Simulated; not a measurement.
## Core levels in a random alloy: TaAl3 (Ta on 25 % of the Al sites, one arrangement)

Aim: core-level shifts of both metals in TaAl3 (Ta on 25 % of the Al sites, one arrangement), site by site. Spin–orbit coupling is left out of the bands throughout.

Calculated with an electronic-structure code; DFT, LDA, plane-wave PAW, default files, scalar-relativistic.

**1. Starting point**

Symmetry: Fmm2, No. 42, orthorhombic system. Conventional cell: a = 8.147 Å, b = 11.521 Å, c = 11.521 Å, α = 90.00°, β = 90.00°, γ = 90.00°. Nearest to Al lie 8 Al at 2.88 Å and 4 Ta at 2.88 Å. Nearest to Ta lie 10 Al at 2.88 Å and 2 Ta at 2.88 Å. Nearest to Al lie 9 Al at 2.88 Å and 3 Ta at 2.88 Å. Ta has 9 Al at 2.88 Å and 3 Ta at 2.88 Å nearest. Nearest to Al lie 10 Al at 2.88 Å and 2 Ta at 2.88 Å. It derives from Al. How the cell was made: random alloy; site: Al; solute: Ta; fraction 0.25; sites picked by the rule 'random', which a small cell need not show; lattice typed at the start. Farther neighbours are not listed.

Coordinates:

```cif
data_structure
_symmetry_space_group_name_H-M 'P 1'
_symmetry_Int_Tables_number 1
_cell_length_a 7.0553
_cell_length_b 7.0553
_cell_length_c 7.0553
_cell_angle_alpha 109.471
_cell_angle_beta 109.471
_cell_angle_gamma 109.471
_cell_volume 270.35
loop_
_atom_site_label
_atom_site_type_symbol
_atom_site_fract_x
_atom_site_fract_y
_atom_site_fract_z
_atom_site_occupancy
Al1 Al 0.00000 0.25000 0.75000 1
Ta2 Ta 0.00000 0.50000 0.50000 1
Al3 Al 0.00000 0.75000 0.25000 1
Al4 Al 0.25000 0.00000 0.75000 1
Ta5 Ta 0.00000 0.00000 0.00000 1
Ta6 Ta 0.25000 0.25000 0.50000 1
Ta7 Ta 0.25000 0.50000 0.25000 1
Al8 Al 0.50000 0.75000 0.75000 1
Al9 Al 0.25000 0.75000 0.00000 1
Al10 Al 0.50000 0.00000 0.50000 1
Al11 Al 0.50000 0.25000 0.25000 1
Al12 Al 0.75000 0.50000 0.75000 1
Al13 Al 0.50000 0.50000 0.00000 1
Al14 Al 0.75000 0.75000 0.50000 1
Al15 Al 0.75000 0.00000 0.25000 1
Al16 Al 0.75000 0.25000 0.00000 1
```

**2. Relaxing the atoms**

Atoms near a foreign or missing neighbour move off the ideal sites, so they are relaxed first.

Contents of input.yaml:

```yaml
crystal:
  lattice:
    - [-4.0733708167, 4.0733708167, 4.0733708167]
    - [4.0733708167, -4.0733708167, 4.0733708167]
    - [4.0733708167, 4.0733708167, -4.0733708167]
  atoms:
    - { symbol: Al, position: [0.0, 0.25, 0.75] }
    - { symbol: Ta, position: [0.0, 0.5, 0.5] }
    - { symbol: Al, position: [0.0, 0.75, 0.25] }
    - { symbol: Al, position: [0.25, 0.0, 0.75] }
    - { symbol: Ta, position: [0.0, 0.0, 0.0] }
    - { symbol: Ta, position: [0.25, 0.25, 0.5] }
    - { symbol: Ta, position: [0.25, 0.5, 0.25] }
    - { symbol: Al, position: [0.5, 0.75, 0.75] }
    - { symbol: Al, position: [0.25, 0.75, 0.0] }
    - { symbol: Al, position: [0.5, 0.0, 0.5] }
    - { symbol: Al, position: [0.5, 0.25, 0.25] }
    - { symbol: Al, position: [0.75, 0.5, 0.75] }
    - { symbol: Al, position: [0.5, 0.5, 0.0] }
    - { symbol: Al, position: [0.75, 0.75, 0.5] }
    - { symbol: Al, position: [0.75, 0.0, 0.25] }
    - { symbol: Al, position: [0.75, 0.25, 0.0] }
kpoints:
  mp_grid: { grid: [4, 4, 4] }
scf:
  occupations: { method: fermi_dirac, width: 0.08 }
  n_extra_bands: 16
hamiltonian:
  xc: lda
  pseudopotentials: { kind: paw }
output:
  forces: true
relax:
  f_tol: 0.04
  max_steps: 35
```

Launch:

```sh
$ dft run input.yaml --threads 4 --pin off --max-ram 14336MiB --backend cpu --events-out ev --progress --plain --runs-dir out
```

Numbers of over 12 decimals in the logs are rounded to 6 here.

Log:

```text
scf.n_extra_bands = 16 over 44 filled bands (N_el = 88.0): the run solves 60 bands
Engine: dft, aarch64-unknown-linux-gnu
Pseudopotentials: kind: paw
Pseudopotential: Al, paw, valence charge 3, recommended cutoff 420 eV (normal), Al.paw
Pseudopotential: Ta, paw, valence charge 13, recommended cutoff 420 eV (normal), Ta.paw
Functional definition: SPW92
  exchange = slater_x
  correlation = pw_c
Crystal: 16 atoms, lattice volume = 270.347 Å³
Basis set: ecut = 420 eV, 5281 PW (Γ)
Bands: 60, of which v1, the nominal top of the filled ones, is band 44 counted from 1 (43 counted from 0)
Symmetry: 4 space group operations
Space group: Fmm2 (ITA 42), of the structure as read, at distance tolerance 6.5e-5 Å
k-points: 18 of 64 (time reversal used)
Non-local potential: Al, projectors of the file, l = 0: 2, l = 1: 2, l = 2: 1
Non-local potential: Ta, projectors of the file, l = 0: 3, l = 1: 2, l = 2: 2, l = 3: 1
PAW form: soft (Blöchl's): semilocal exchange-correlation on the pseudo side does not see the compensation charge
PAW frozen core: Al, regenerated for the run's functional, and the local potential with it (the file was generated under x = pbe(κ = 0.804, μ = 0.219515), c = pbe(β = 0.066725))
PAW frozen core: Ta, regenerated for the run's functional, and the local potential with it (the file was generated under x = pbe(κ = 0.804, μ = 0.219515), c = pbe(β = 0.066725))
PAW one-centre angular grid: Al, 110 points (default); XC on 64 Gauss nodes
PAW one-centre angular grid: Ta, 590 points (default); XC on 64 Gauss nodes
Initial density: superposition of atomic densities (neutral atoms: chi_scale 0, normalization atom), corrected by the library's trained network
Initial wavefunctions: pseudopotential atomic-orbital guess
Functional: x = slater, c = lda
SCF iter   1: F=—  HF=-44885.818499 eV  |F-HF|=—  |Δ(HF+E_count)|=         —  Δρ=5.67e-3  dr2=1.31e-1  ethr=1.77e-3  ⟨swp⟩=7.0  Hψ=4887  notcnv=0  defer=10
preconditioner: auto → Kerker (q_TF=auto, 2.263 Å⁻¹)  [metal: Δε(μ)=0.003 eV  Ē_g=5.466 eV  σ=0.080 eV  W_gap=0.01  n_scr=54 (ndim 8)  ℏωp=16.9 eV  f_vac=0.000  D(μ)=11.12/eV (n_scr^D=86)]
SCF iter   2: F=—  HF=-44885.800798 eV  |F-HF|=—  |Δ(HF+E_count)|=   1.77e-2  Δρ=3.20e-3  dr2=3.71e-2  ethr=1.48e-4  ⟨swp⟩=1.1  Hψ=1243  notcnv=0  defer=14
SCF iter   3: F=—  HF=-44885.792356 eV  |F-HF|=—  |Δ(HF+E_count)|=   8.44e-3  Δρ=4.56e-4  dr2=7.24e-4  ethr=4.22e-5  ⟨swp⟩=2.0  Hψ=1316  notcnv=0  defer=14
SCF iter   4: F=—  HF=-44885.792153 eV  |F-HF|=—  |Δ(HF+E_count)|=   2.03e-4  Δρ=9.51e-5  dr2=2.74e-5  ethr=8.23e-7  ⟨swp⟩=2.3  Hψ=1522  notcnv=0  defer=14
iter 5 did not close the SCF: its close was put off for the readings that it lacked (scf_convergence_deferred on its scf_iter line)
SCF iter   5: F=-44885.792142 eV  HF=-44885.792142 eV  |F-HF|=6.04e-7  |Δ(HF+E_count)|=   1.10e-5  Δρ=1.69e-5  dr2=9.90e-7  ethr=3.11e-8  ⟨swp⟩=2.3  Hψ=1567  notcnv=0  defer=14
SCF iter   6: F=-44885.792142 eV  HF=-44885.792142 eV  |F-HF|=1.76e-8  |Δ(HF+E_count)|=   3.63e-7  Δρ=2.51e-6  dr2=2.49e-8  ethr=1.12e-9  ⟨swp⟩=1.3  Hψ=2728  notcnv=0
SCF 1 converged in 6 iterations: F = -44885.792142 eV  dr2 = 2.49e-8
  greatest PAW one-centre occupation: 1.000 electrons in one spin orbital (limit 2), on the Ta atom at site 6 (counted from 0), in its partial waves of l = 0
relax step   1: F+E_penalty+E_count = -44885.79214189 eV  Δ(F+E_penalty+E_count) = +0.000e0 eV  max|allowed force component| = 5.370e-1 eV/Å  Δτ_max = 0.0000 Å  (6 SCF iters, dr2 threshold 4.00e-5 eV, accepted)
Initial density: handed on by an earlier stage of this run
Initial wavefunctions: those handed on with the density
iter 1 solved again at ethr=2.56e-3 eV; its pass at ethr=3.10e-3 eV (dr2=2.25e0 eV) is discarded
SCF iter   1: F=—  HF=-44886.048034 eV  |F-HF|=—  |Δ(HF+E_count)|=         —  Δρ=1.41e-2  dr2=2.32e0  ethr=2.56e-3  ⟨swp⟩=1.0  Hψ=4553  notcnv=0  defer=13
preconditioner: auto → Kerker (q_TF=auto, 2.263 Å⁻¹)  [metal: Δε(μ)=0.020 eV  Ē_g=5.572 eV  σ=0.080 eV  W_gap=0.06  n_scr=54 (ndim 8)  ℏωp=16.9 eV  f_vac=0.000  D(μ)=8.12/eV (n_scr^D=54)]
SCF iter   2: F=—  HF=-44885.801019 eV  |F-HF|=—  |Δ(HF+E_count)|=   2.47e-1  Δρ=7.02e-3  dr2=5.94e-1  ethr=2.56e-3  ⟨swp⟩=1.0  Hψ=1048  notcnv=0  defer=13
SCF iter   3: F=—  HF=-44885.713931 eV  |F-HF|=—  |Δ(HF+E_count)|=   8.71e-2  Δρ=8.90e-4  dr2=2.41e-3  ethr=6.75e-4  ⟨swp⟩=3.1  Hψ=1692  notcnv=0  defer=20
SCF iter   4: F=—  HF=-44885.713711 eV  |F-HF|=—  |Δ(HF+E_count)|=   2.21e-4  Δρ=1.40e-4  dr2=1.05e-4  ethr=2.74e-6  ⟨swp⟩=2.2  Hψ=1758  notcnv=0  defer=30
iter 5 did not close the SCF: its close was put off for the readings that it lacked (scf_convergence_deferred on its scf_iter line)
SCF iter   5: F=-44885.713685 eV  HF=-44885.713687 eV  |F-HF|=1.26e-6  |Δ(HF+E_count)|=   2.39e-5  Δρ=2.84e-5  dr2=2.86e-6  ethr=1.19e-7  ⟨swp⟩=2.3  Hψ=1565  notcnv=0  defer=30
SCF iter   6: F=-44885.713686 eV  HF=-44885.713686 eV  |F-HF|=4.07e-8  |Δ(HF+E_count)|=   6.32e-7  Δρ=5.23e-6  dr2=8.77e-8  ethr=3.25e-9  ⟨swp⟩=1.9  Hψ=3076  notcnv=0
SCF 2 converged in 6 iterations: F = -44885.713686 eV  dr2 = 8.77e-8
relax step   2: F+E_penalty+E_count = -44885.71368598 eV  Δ(F+E_penalty+E_count) = +7.846e-2 eV  max|allowed force component| = 1.423e0 eV/Å  Δτ_max = 0.1326 Å  (6 SCF iters, dr2 threshold 1.80e-5 eV, rejected (line search))
iter 1 solved again at ethr=9.74e-4 eV; its pass at ethr=3.10e-3 eV (dr2=8.57e-1 eV) is discarded
SCF iter   1: F=—  HF=-44886.048439 eV  |F-HF|=—  |Δ(HF+E_count)|=         —  Δρ=8.57e-3  dr2=8.60e-1  ethr=9.74e-4  ⟨swp⟩=1.4  Hψ=3607  notcnv=0  defer=30
preconditioner: auto → Kerker (q_TF=auto, 2.263 Å⁻¹)  [metal: Δε(μ)=0.009 eV  Ē_g=5.548 eV  σ=0.080 eV  W_gap=0.03  n_scr=54 (ndim 8)  ℏωp=16.9 eV  f_vac=0.000  D(μ)=9.92/eV (n_scr^D=78)]
SCF iter   2: F=—  HF=-44885.955946 eV  |F-HF|=—  |Δ(HF+E_count)|=   9.25e-2  Δρ=4.24e-3  dr2=2.11e-1  ethr=9.74e-4  ⟨swp⟩=1.0  Hψ=1050  notcnv=0  defer=30
SCF iter   3: F=—  HF=-44885.925875 eV  |F-HF|=—  |Δ(HF+E_count)|=   3.01e-2  Δρ=5.15e-4  dr2=8.29e-4  ethr=2.39e-4  ⟨swp⟩=2.2  Hψ=1514  notcnv=0  defer=30
SCF iter   4: F=—  HF=-44885.925948 eV  |F-HF|=—  |Δ(HF+E_count)|=   7.26e-5  Δρ=7.30e-5  dr2=2.18e-5  ethr=9.42e-7  ⟨swp⟩=2.2  Hψ=1590  notcnv=0  defer=30
SCF iter   5: F=—  HF=-44885.925812 eV  |F-HF|=—  |Δ(HF+E_count)|=   1.35e-4  Δρ=1.48e-5  dr2=7.58e-7  ethr=2.48e-8  ⟨swp⟩=2.7  Hψ=1948  notcnv=0  defer=30
SCF iter   6: F=-44885.925812 eV  HF=-44885.925812 eV  |F-HF|=1.74e-8  |Δ(HF+E_count)|=   1.98e-7  Δρ=2.92e-6  dr2=3.06e-8  ethr=1.14e-10  ⟨swp⟩=4.3  Hψ=3532  notcnv=0
SCF 3 converged in 6 iterations: F = -44885.925812 eV  dr2 = 3.06e-8
relax step   3: F+E_penalty+E_count = -44885.92581190 eV  Δ(F+E_penalty+E_count) = -1.337e-1 eV  max|allowed force component| = 1.319e-1 eV/Å  Δτ_max = 0.0651 Å  (6 SCF iters, accepted)
[...]
relax step   4: F+E_penalty+E_count = -44885.92774728 eV  Δ(F+E_penalty+E_count) = -1.935e-3 eV  max|allowed force component| = 2.298e-1 eV/Å  Δτ_max = 0.0783 Å  (6 SCF iters, accepted)
[...]
relax step   5: F+E_penalty+E_count = -44885.94324174 eV  Δ(F+E_penalty+E_count) = -1.549e-2 eV  max|allowed force component| = 1.890e-2 eV/Å  Δτ_max = 0.0337 Å  (6 SCF iters, dr2 threshold 3.30e-6 eV, accepted)
iter 1 solved again at ethr=1.85e-12 eV; its pass at ethr=3.10e-3 eV (dr2=1.63e-9 eV) is discarded
SCF iter   1: F=—  HF=-44885.943242 eV  |F-HF|=—  |Δ(HF+E_count)|=         —  Δρ=7.53e-7  dr2=1.60e-9  ethr=1.85e-12  ⟨swp⟩=1.1  Hψ=2671  notcnv=0  defer=32
preconditioner: auto → Kerker (q_TF=auto, 2.263 Å⁻¹)  [metal: Δε(μ)=0.024 eV  Ē_g=5.538 eV  σ=0.080 eV  W_gap=0.08  n_scr=54 (ndim 8)  ℏωp=16.9 eV  f_vac=0.000  D(μ)=9.34/eV (n_scr^D=78)]
iter 2 did not close the SCF: its close was put off for the readings that it lacked (scf_convergence_deferred on its scf_iter line)
SCF iter   2: F=-44885.943242 eV  HF=-44885.943242 eV  |F-HF|=2.26e-10  |Δ(HF+E_count)|=  2.40e-10  Δρ=4.55e-7  dr2=5.90e-10  ethr=1.82e-12  ⟨swp⟩=1.0  Hψ=1048  notcnv=0  defer=32
iter 3 did not close the SCF: its close was put off for the readings that it lacked (scf_convergence_deferred on its scf_iter line)
SCF iter   3: F=-44885.943242 eV  HF=-44885.943242 eV  |F-HF|=2.18e-11  |Δ(HF+E_count)|=  1.24e-10  Δρ=6.21e-8  dr2=1.21e-11  ethr=1.00e-12  ⟨swp⟩=1.1  Hψ=1087  notcnv=0  defer=32
iter 4 did not close the SCF: its close was put off for the readings that it lacked (scf_convergence_deferred on its scf_iter line)
SCF iter   4: F=-44885.943242 eV  HF=-44885.943242 eV  |F-HF|=1.46e-11  |Δ(HF+E_count)|=  2.18e-11  Δρ=7.48e-9  dr2=1.83e-13  ethr=1.00e-12  ⟨swp⟩=1.0  Hψ=1048  notcnv=0  defer=32
iter 5 did not close the SCF: its close was put off for the readings that it lacked (scf_convergence_deferred on its scf_iter line)
SCF iter   5: F=-44885.943242 eV  HF=-44885.943242 eV  |F-HF|=3.64e-11  |Δ(HF+E_count)|=    0.00e0  Δρ=1.67e-9  dr2=1.62e-14  ethr=1.00e-12  ⟨swp⟩=1.0  Hψ=1048  notcnv=0  defer=32
SCF iter   6: F=-44885.943242 eV  HF=-44885.943242 eV  |F-HF|=1.46e-11  |Δ(HF+E_count)|=  1.46e-11  Δρ=4.75e-10  dr2=1.33e-15  ethr=1.00e-12  ⟨swp⟩=1.0  Hψ=2200  notcnv=0
SCF 6 converged in 6 iterations: F = -44885.943242 eV  dr2 = 1.33e-15
relax step   6: F+E_penalty+E_count = -44885.94324174 eV  Δ(F+E_penalty+E_count) = -4.293e-10 eV  max|allowed force component| = 1.890e-2 eV/Å  Δτ_max = 0.0000 Å  (6 SCF iters, accepted)
SCF converged after 6 iterations
Free energy (F): -44885.943242 eV
Harris-Foulkes:  -44885.943242 eV  (|F-HF|=1.46e-11)
Internal energy: -44885.744913 eV  (E = F + TS)
E sigma→0 (E₀):  -44885.844077 eV
Entropy (-TS):   -0.198329 eV (-12.396 meV/atom)
Fermi energy:    10.434283 eV
--- Per-component energies (eV) ---
  E_band       = -638.453517
  E_kinetic    = 1740.425074
  E_local      = -4850.856840  (includes V_loc(G=0)·N_el)
  E_nonlocal   = 212.497313
  E_hartree    = 1973.473949
  E_xc         = -1338.695273
  E_vxc        = -1167.126724  (∫ρ·V_xc dr)
  E_paw        = -37914.982588  (= ΣΔE_a)
  E_vpaw       = -520.340767  (= ΣTr[D̂ρ^β])
  E_aug_tail   = 0.000530  (compensation charges beyond the density's cutoff)
  E_ewald      = -4709.311286
  E_core_change = 1.704210  (= ΣΔE_core)
  E_smearing   = -0.198329  (= −TS)
  E_closure    = 0.000000  (closes the sum)
  Σ components = -44885.943242   (vs F -44885.943242, Δ=0.00e0)
--- Forces (eV/Å), atoms counted from 1 ---
  atom   1  Al     0.00000000    -0.00301318    -0.00301318
  atom   2  Ta     0.00757673    -0.00663434    -0.00663434
  atom   3  Al     0.00000000    -0.00301318    -0.00301318
  atom   4  Al    -0.00000000     0.00001687     0.01889870
  atom   5  Ta    -0.00757673    -0.00663434    -0.00663434
  atom   6  Ta     0.00000000     0.01647057    -0.00361367
  atom   7  Ta     0.00000000    -0.00361367     0.01647057
  atom   8  Al    -0.00117479     0.00542957     0.00542957
  atom   9  Al     0.00000000     0.01889870     0.00001687
  atom  10  Al     0.00000000    -0.00750774    -0.00750774
  atom  11  Al     0.00117479     0.00542957     0.00542957
  atom  12  Al     0.00000000     0.00620703     0.00058315
  atom  13  Al     0.00000000    -0.00750774    -0.00750774
  atom  14  Al     0.00000000     0.00058315     0.00620703
  atom  15  Al     0.00000000    -0.01486512    -0.00023820
  atom  16  Al     0.00000000    -0.00023820    -0.01486512
  max |Σ_I F_I| component: 7.97e-6 eV/Å
--- Relaxed structure (6 steps of the walk, 5 accepted, 0 SCFs on fresh bases) ---
  F+E_penalty+E_count = -44885.94324174 eV   max|allowed force component| = 1.890e-2 eV/Å
  atoms:
    - { symbol: Al, position: [0.00128448, 0.250642, 0.750642] }
    - { symbol: Ta, position: [0.011491, 0.511030, 0.511030] }
    - { symbol: Al, position: [0.00128448, 0.750642, 0.250642] }
    - { symbol: Al, position: [0.245713, 0.00397263, 0.741740] }
    - { symbol: Ta, position: [0.011491, 0.00046077, 0.00046077] }
    - { symbol: Ta, position: [0.246364, 0.254431, 0.491933] }
    - { symbol: Ta, position: [0.246364, 0.491933, 0.254431] }
    - { symbol: Al, position: [0.507559, 0.751837, 0.751837] }
    - { symbol: Al, position: [0.245713, 0.741740, 0.00397263] }
    - { symbol: Al, position: [0.484026, -0.00798683, 0.492013] }
    - { symbol: Al, position: [0.507559, 0.255722, 0.255722] }
    - { symbol: Al, position: [0.748148, 0.502216, 0.745932] }
    - { symbol: Al, position: [0.484026, 0.492013, -0.00798683] }
    - { symbol: Al, position: [0.748148, 0.745932, 0.502216] }
    - { symbol: Al, position: [0.755415, 0.00262266, 0.252792] }
    - { symbol: Al, position: [0.755415, 0.252792, 0.00262266] }
```

Elapsed: 33 s, on 4 threads of Arm Neoverse V1, shared host; peak memory 0.72 GiB; 2.1 min of CPU time.

Relaxation path:

```csv
step,energy less that of the first step (eV),largest force component (eV/Å)
1,0.0000,0.5370
2,0.0785,1.4229
3,-0.1337,0.1319
4,-0.1356,0.2298
5,-0.1511,0.0189
6,-0.1511,0.0189
```

Relaxation step 2 was tried and not accepted.

Forces are held to the 4 operations that the run works with; a distortion that breaks them can't arise in this run.

The atoms that moved most (Å):

```csv
atom,dx,dy,dz,length
Al13,0.000,-0.065,-0.065,0.092
Al10,0.000,-0.065,-0.065,0.092
Ta5,-0.043,0.047,0.047,0.079
Ta2,0.043,0.047,0.047,0.079
Ta6,0.000,-0.066,0.036,0.075
Ta7,0.000,0.036,-0.066,0.075
Al9,0.000,0.032,-0.067,0.075
Al4,0.000,-0.067,0.032,0.075
```

Numbers from this step:

```yaml
free_energy: -44885.9432 eV
energy_at_zero_smearing: -44885.8441 eV
smearing_term_ts: 0.1983 eV
fermi_energy: 10.43 eV
symmetry_operations: 4
```

The relaxation ends 9.4 meV an atom lower, with a largest force component of 0.019 eV/Å.

[end of part 1 of 3]

[Logs are printed without paths, hosts, clocks, repeated set-up lines and the standing remarks that a program may print on its own settings, such as how far it seeks lower states.]

[Hosts, paths, dates, database ids (printed as entryN), source tags and the programs' standing remarks are cut or masked in the printed files.]

[Maps of the electrostatic potential energy from the program leave out the sawtooth potential of an applied field or a dipole correction, so their vacuum need not be flat; work functions include it.]
